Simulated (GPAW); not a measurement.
**RhCl3 monolayer in an electric field**

How does RhCl3 monolayer screen a perpendicular field?

Method: GPAW, PAW setups; layer in a repeated cell with vacuum, relaxation of atoms and in-plane cell, in the first sound run; inputs show where later runs differ, in GPAW 26.7.0.

## (1) The starting structure

The cell holds 8 atoms: 6 Cl and 2 Rh. Cell: a = 6.052 Å, b = 6.052 Å, c = 18.759 Å, α = 90.0°, β = 90.0°, γ = 120.0°. Vacuum lies along c.

## (2) Relaxing the atoms

Forces are removed first; all later runs use this geometry.

run.py reads:

```python
import json
import numpy as np
from ase import Atoms
from ase.filters import FrechetCellFilter
from ase.optimize import BFGS
from gpaw import GPAW, PW

slab = Atoms(
    ['Cl', 'Cl', 'Cl', 'Rh', 'Rh', 'Cl', 'Cl', 'Cl'],
    positions=[
        [3.87296, 0.00000, 8.00000],
        [-1.93648, 3.35408, 8.00000],
        [1.08927, 1.88667, 8.00000],
        [-0.00000, 3.49384, 9.37974],
        [3.02575, 1.74692, 9.37974],
        [2.17854, 0.00000, 10.75948],
        [-1.08927, 1.88667, 10.75948],
        [1.93648, 3.35408, 10.75948]],
    cell=[[6.0515, 0.0, 0.0], [-3.02575, 5.24075, 0.0], [0.0, 0.0, 18.7595]],
    pbc=[True, True, True])

slab.calc = GPAW(mode=PW(600), xc='PBE', kpts={'size': (6, 6, 1), 'gamma': True},
                 occupations={'name': 'fermi-dirac', 'width': 0.05}, nbands='160%',
                 convergence={'density': 1e-05}, maxiter=200,
                 symmetry={'tolerance': 1e-3}, txt='slab.txt')
result = {}
# The in-plane cell is free; stress needs a cell that repeats along all three vectors
path = []
opt = BFGS(FrechetCellFilter(slab, mask=[1, 1, 0, 0, 0, 1]), maxstep=0.2)
opt.attach(lambda: path.append((slab.get_potential_energy(), slab.positions.tolist(), slab.get_forces().tolist())))
result['relaxed'] = bool(opt.run(fmax=0.02, steps=45))
result['path'] = path
result['cell'] = slab.cell.tolist()
print('in-plane lattice', slab.cell.cellpar().round(4)[[0, 1, 5]])
energy = slab.get_potential_energy()
fermi = slab.calc.get_fermi_level()
v = slab.calc.get_electrostatic_potential().mean((0, 1)) - fermi
n = slab.calc.get_pseudo_density().mean((0, 1))
L = slab.cell[2, 2]
z = np.arange(len(v)) * L / len(v)
low, high = slab.positions[:, 2].min(), slab.positions[:, 2].max()
below, above = np.interp([low - 5.8, high + 5.8], z, v)
slopes = [np.interp(x, z, np.gradient(v, z)) for x in (low - 5.8, high + 5.8)]
eps = np.array([[slab.calc.get_eigenvalues(k, s) for k in range(len(slab.calc.get_ibz_k_points()))]
                for s in range(slab.calc.get_number_of_spins())]) - fermi
top, bottom = eps[eps < 0].max(), eps[eps > 0].min()
dipole = slab.get_dipole_moment()[2]
print(f'energy {energy:.4f} eV, Fermi level {fermi:.4f} eV, dipole {dipole:.5f} e A')
print(f'potential 5.8 A off the faces, from the Fermi level: lower {below:.4f} eV, upper {above:.4f} eV')
print(f'slope of the potential there: lower {slopes[0]:.5f}, upper {slopes[1]:.5f} eV/A')
print(f'nearest levels on the mesh: {top:.4f} and {bottom:.4f} eV')
print('magnetic moment', round(slab.get_magnetic_moment(), 3))
result.update(energy=energy, fermi=fermi, dipole=dipole, below=below, above=above, slopes=slopes, edges=[top, bottom],
              z=z.tolist(), v=v.tolist(), n=n.tolist(), positions=slab.positions.tolist(),
              forces=slab.get_forces(apply_constraint=False).tolist(), moments=slab.get_magnetic_moments().tolist())
json.dump(result, open('result.json', 'w'))
```

Run with:

```console
$ OMP_NUM_THREADS=1 OPENBLAS_NUM_THREADS=1 python run.py
```

The log of the run:

```text
Step          Energy          fmax
BFGS:    0      -30.398848        0.321656
BFGS:    1      -30.407285        0.289039
BFGS:    2      -30.443543        0.175990
BFGS:    3      -30.446805        0.162339
BFGS:    4      -30.464337        0.030924
BFGS:    5      -30.464380        0.031753
BFGS:    6      -30.464680        0.030737
BFGS:    7      -30.465037        0.026081
BFGS:    8      -30.465850        0.008636
in-plane lattice [  6.0825   6.0825 120.    ]
energy -30.4658 eV, Fermi level -2.9760 eV, dipole -0.00048 e A
potential 5.8 A off the faces, from the Fermi level: lower 5.7964 eV, upper 5.7972 eV
slope of the potential there: lower -0.00018, upper -0.00017 eV/A
nearest levels on the mesh: -0.7842 and 0.8374 eV
magnetic moment 0.0
```

Wall time 14 min (1 thread of AMD EPYC 9R14 (Zen 4), shared host); peak memory 0.88 GiB.

This run has no spin polarisation, although Rh can carry a moment.

This step gave:

```yaml
dipole_along_the_normal: -4.85e-4 e·Å
levels_nearest_the_fermi_level_on_the_mesh: -0.7842, 0.8374 eV from the Fermi level
```

The electrostatic potential energy of an electron (without an applied field's), less the Fermi level, planar mean by z:

```csv
z (Å),"electrostatic potential energy of an electron (without an applied field's), less the Fermi level, planar mean (eV)"
0,5.80
1,5.80
2,5.80
3,5.80
4,5.80
5,5.79
6,5.75
7,4.62
8,-13.8
9,-4.89
10,-3.38
11,-7.38
12,5.28
13,5.78
14,5.80
15,5.80
16,5.80
17,5.80
18,5.80
```

Pseudo valence density, planar mean against z:

| z (Å) | pseudo valence density, planar mean (e/Å³) |
| --- | --- |
| 5 | 9.5e-5 |
| 6 | 0.00256 |
| 7 | 0.0770 |
| 8 | 0.422 |
| 9 | 0.618 |
| 10 | 0.462 |
| 11 | 0.423 |
| 12 | 0.0332 |
| 13 | 0.00113 |
| 14 | 4.5e-5 |

The relaxation lowered the energy of the cell by 0.0670 eV (energies extrapolated to zero smearing; the optimiser's log prints free energies). The largest force left on a free atom is 0.0086 eV/Å.

## (3) Plane waves, PBE

The work function is the vacuum plateau of the electrostatic potential less the Fermi level; a dipole layer lets the two faces have plateaus of their own.

This step: GPAW, PAW setups; slab in vacuum (GPAW 26.7.0).

The cell differs from the one that the last finished run ended in (c 18.759 → 18.634 Å).

run.py reads:

```python
import json
import numpy as np
from ase import Atoms
from gpaw import GPAW, PW

slab = Atoms(
    ['Cl', 'Cl', 'Cl', 'Rh', 'Rh', 'Cl', 'Cl', 'Cl'],
    positions=[
        [3.93010, -0.00000, 8.00000],
        [-1.96505, 3.40356, 8.00000],
        [1.07619, 1.86401, 8.00000],
        [0.00000, 3.51172, 9.31714],
        [3.04124, 1.75586, 9.31714],
        [2.15238, 0.00000, 10.63428],
        [-1.07619, 1.86401, 10.63428],
        [1.96505, 3.40356, 10.63428]],
    cell=[[6.08247, 0.0, 0.0], [-3.04124, 5.26757, 0.0], [0.0, 0.0, 18.6343]],
    pbc=[True, True, False])

slab.calc = GPAW(mode=PW(400), xc='PBE', kpts={'size': (6, 6, 1), 'gamma': True},
                 occupations={'name': 'fermi-dirac', 'width': 0.05}, nbands='160%',
                 convergence={'density': 1e-05}, maxiter=200,
                 poissonsolver={'dipolelayer': 'xy'},
                 symmetry={'tolerance': 1e-3}, txt='slab.txt')
result = {}
energy = slab.get_potential_energy()
fermi = slab.calc.get_fermi_level()
v = slab.calc.get_electrostatic_potential().mean((0, 1)) - fermi
n = slab.calc.get_pseudo_density().mean((0, 1))
L = slab.cell[2, 2]
z = np.arange(len(v)) * L / len(v)
low, high = slab.positions[:, 2].min(), slab.positions[:, 2].max()
below, above = np.interp([low - 5.8, high + 5.8], z, v)
slopes = [np.interp(x, z, np.gradient(v, z)) for x in (low - 5.8, high + 5.8)]
eps = np.array([[slab.calc.get_eigenvalues(k, s) for k in range(len(slab.calc.get_ibz_k_points()))]
                for s in range(slab.calc.get_number_of_spins())]) - fermi
top, bottom = eps[eps < 0].max(), eps[eps > 0].min()
dipole = slab.get_dipole_moment()[2]
print(f'energy {energy:.4f} eV, Fermi level {fermi:.4f} eV, dipole {dipole:.5f} e A')
print(f'potential 5.8 A off the faces, from the Fermi level: lower {below:.4f} eV, upper {above:.4f} eV')
print(f'slope of the potential there: lower {slopes[0]:.5f}, upper {slopes[1]:.5f} eV/A')
print(f'nearest levels on the mesh: {top:.4f} and {bottom:.4f} eV')
print('magnetic moment', round(slab.get_magnetic_moment(), 3))
result.update(energy=energy, fermi=fermi, dipole=dipole, below=below, above=above, slopes=slopes, edges=[top, bottom],
              z=z.tolist(), v=v.tolist(), n=n.tolist(), positions=slab.positions.tolist(),
              forces=slab.get_forces(apply_constraint=False).tolist(), moments=slab.get_magnetic_moments().tolist())
json.dump(result, open('result.json', 'w'))
```

The log of the run:

```text
energy -30.2099 eV, Fermi level -2.9568 eV, dipole -0.00052 e A
potential 5.8 A off the faces, from the Fermi level: lower 5.7955 eV, upper 5.7987 eV
slope of the potential there: lower -0.00001, upper 0.00001 eV/A
nearest levels on the mesh: -0.7847 and 0.8377 eV
magnetic moment 0.0
```

Elapsed: 72 s, on 1 thread; peak memory 0.37 GiB.

This step gave:

| Item | Value |
| --- | --- |
| dipole along the normal | -5.19e-4 e·Å |
| levels nearest the Fermi level on the mesh | -0.7847, 0.8377 eV from the Fermi level |
| upper work function | 5.799 eV |
| lower work function | 5.795 eV |
| upper ionisation energy | 6.583 eV |

The electrostatic potential energy of an electron (without an applied field's), less the Fermi level, planar mean by z:

```
z (Å)  electrostatic potential energy of an electron (without an applied field's), less the Fermi level, planar mean (eV)
  0.0                                                                                                                5.80
  0.5                                                                                                                5.80
  1.0                                                                                                                5.80
  1.5                                                                                                                5.80
  2.0                                                                                                                5.80
  2.5                                                                                                                5.80
  3.0                                                                                                                5.80
  3.5                                                                                                                5.80
  4.0                                                                                                                5.80
  4.5                                                                                                                5.79
  5.0                                                                                                                5.79
  5.5                                                                                                                5.79
  6.0                                                                                                                5.74
  6.5                                                                                                                5.53
  7.0                                                                                                                4.34
  7.5                                                                                                               -1.82
  8.0                                                                                                               -14.2
  8.5                                                                                                               -4.68
  9.0                                                                                                               -5.55
  9.5                                                                                                               -6.88
 10.0                                                                                                               -3.54
 10.5                                                                                                               -12.9
 11.0                                                                                                               -5.43
 11.5                                                                                                                3.52
 12.0                                                                                                                5.38
 12.5                                                                                                                5.72
 13.0                                                                                                                5.78
 13.5                                                                                                                5.80
 14.0                                                                                                                5.80
 14.5                                                                                                                5.80
 15.0                                                                                                                5.80
 15.5                                                                                                                5.80
 16.0                                                                                                                5.80
 16.5                                                                                                                5.80
 17.0                                                                                                                5.80
 17.5                                                                                                                5.80
 18.0                                                                                                                5.80
 18.5                                                                                                                5.80
```

Table of pseudo valence density, planar mean by z:

| z (Å) | pseudo valence density, planar mean (e/Å³) |
| --- | --- |
| 0.00 | 1.9e-6 |
| 0.41 | 1.8e-6 |
| 1.04 | -1.1e-6 |
| 1.45 | 0 |
| 2.07 | 0 |
| 2.48 | -1.1e-6 |
| 2.90 | -1.6e-6 |
| 3.52 | 3.5e-6 |
| 3.93 | 6.3e-6 |
| 4.56 | 2.5e-5 |
| 4.97 | 1.0e-4 |
| 5.38 | 3.9e-4 |
| 6.00 | 0.00307 |
| 6.42 | 0.0125 |
| 7.04 | 0.104 |
| 7.45 | 0.324 |
| 7.87 | 0.426 |
| 8.49 | 0.482 |
| 8.90 | 0.563 |
| 9.52 | 0.877 |
| 9.94 | 0.449 |
| 10.56 | 0.440 |
| 10.97 | 0.424 |
| 11.39 | 0.196 |
| 12.01 | 0.0257 |
| 12.42 | 0.00620 |
| 13.04 | 7.8e-4 |
| 13.46 | 2.0e-4 |
| 13.87 | 5.4e-5 |
| 14.49 | 5.0e-6 |
| 14.91 | 0 |
| 15.53 | 2.5e-6 |
| 15.94 | 1.7e-6 |
| 16.36 | 0 |
| 16.98 | 0 |
| 17.39 | 0 |
| 18.01 | -1.6e-6 |
| 18.43 | -1.8e-6 |

The layer is gapped, so the Fermi level lies somewhere inside the gap, set by smearing and numerics, and these work functions are no property of the material; the band edges below the vacuum level are. The potential is flat to 1.4e-5 eV/Å where it is read, so the vacuum is wide enough.

## (4) Field on

A uniform field along the normal polarises the slab; the atoms stay fixed, so this is the electronic response alone.

Changes to run.py since step 3:

```diff
@@ -4,2 +4,3 @@
 from gpaw import GPAW, PW
+from gpaw.external import ConstantElectricField
 
@@ -23,2 +24,3 @@
                  poissonsolver={'dipolelayer': 'xy'},
+                 external=ConstantElectricField(-0.2, [0, 0, 1]),
                  symmetry={'tolerance': 1e-3}, txt='slab.txt')
```

The log of the run:

```text
energy -30.2245 eV, Fermi level -2.9577 eV, dipole -0.14531 e A
potential 5.8 A off the faces, from the Fermi level: lower 5.3880 eV, upper 6.2090 eV
slope of the potential there: lower -0.00019, upper -0.00016 eV/A
nearest levels on the mesh: -0.7843 and 0.8374 eV
magnetic moment 0.0
```

Wall time 3.6 min (1 thread); peak memory 0.56 GiB.

Numbers from this step:

```
dipole along the normal                                         : -0.1453 e·Å
levels nearest the Fermi level on the mesh                      : -0.7843, 0.8374 eV from the Fermi level
potential below the slab, the applied field's own ramp left out : 5.388 eV from the Fermi level
potential above the slab, the applied field's own ramp left out : 6.209 eV from the Fermi level
```

The electrostatic potential energy of an electron (without an applied field's), less the Fermi level, planar mean by z:

| z (Å) | electrostatic potential energy of an electron (without an applied field's), less the Fermi level, planar mean (eV) |
| --- | --- |
| 0.0 | 5.80 |
| 0.5 | 5.39 |
| 1.0 | 5.39 |
| 1.5 | 5.39 |
| 2.0 | 5.39 |
| 2.5 | 5.39 |
| 3.0 | 5.39 |
| 3.5 | 5.39 |
| 4.0 | 5.39 |
| 4.5 | 5.39 |
| 5.0 | 5.39 |
| 5.5 | 5.38 |
| 6.0 | 5.34 |
| 6.5 | 5.13 |
| 7.0 | 3.97 |
| 7.5 | -2.13 |
| 8.0 | -14.4 |
| 8.5 | -4.82 |
| 9.0 | -5.61 |
| 9.5 | -6.85 |
| 10.0 | -3.42 |
| 10.5 | -12.7 |
| 11.0 | -5.14 |
| 11.5 | 3.88 |
| 12.0 | 5.77 |
| 12.5 | 6.12 |
| 13.0 | 6.19 |
| 13.5 | 6.20 |
| 14.0 | 6.21 |
| 14.5 | 6.21 |
| 15.0 | 6.21 |
| 15.5 | 6.21 |
| 16.0 | 6.21 |
| 16.5 | 6.21 |
| 17.0 | 6.21 |
| 17.5 | 6.21 |
| 18.0 | 6.21 |
| 18.5 | 5.96 |

The dipole is now -0.145 e Å, against -5.2e-4 in the run without a field.

## (5) Field on

Changes to run.py since step 4:

```diff
@@ -24,3 +24,3 @@
                  poissonsolver={'dipolelayer': 'xy'},
-                 external=ConstantElectricField(-0.2, [0, 0, 1]),
+                 external=ConstantElectricField(-0.1, [0, 0, 1]),
                  symmetry={'tolerance': 1e-3}, txt='slab.txt')
```

The log of the run:

```text
energy -30.2136 eV, Fermi level -2.9570 eV, dipole -0.07265 e A
potential 5.8 A off the faces, from the Fermi level: lower 5.5922 eV, upper 6.0027 eV
slope of the potential there: lower -0.00010, upper -0.00007 eV/A
nearest levels on the mesh: -0.7844 and 0.8376 eV
magnetic moment 0.0
```

Run time: 3.4 min. Hardware: 1 thread; peak memory 0.56 GiB.

This step gave:

* dipole along the normal: -0.07265 e·Å
* levels nearest the Fermi level on the mesh: -0.7844, 0.8376 eV from the Fermi level
* potential below the slab, the applied field's own ramp left out: 5.592 eV from the Fermi level
* potential above the slab, the applied field's own ramp left out: 6.003 eV from the Fermi level

Electrostatic potential energy of an electron (without an applied field's), less the Fermi level, planar mean against z:

```
z (Å)  electrostatic potential energy of an electron (without an applied field's), less the Fermi level, planar mean (eV)
    0                                                                                                                5.80
    1                                                                                                                5.59
    2                                                                                                                5.59
    3                                                                                                                5.59
    4                                                                                                                5.59
    5                                                                                                                5.59
    6                                                                                                                5.54
    7                                                                                                                4.15
    8                                                                                                               -14.3
    9                                                                                                               -5.58
   10                                                                                                               -3.48
   11                                                                                                               -5.28
   12                                                                                                                5.58
   13                                                                                                                5.99
   14                                                                                                                6.00
   15                                                                                                                6.00
   16                                                                                                                6.00
   17                                                                                                                6.00
   18                                                                                                                6.00
```

The dipole is now -0.0726 e Å, against -5.2e-4 in the run without a field.

[end of part 1 of 2]

[Logs are printed without paths, hosts, clocks, repeated set-up lines and the standing remarks that a program may print on its own settings, such as how far it seeks lower states.]

[Hosts, paths, dates, database ids (printed as entryN), source tags and the programs' standing remarks are cut or masked in the printed files.]
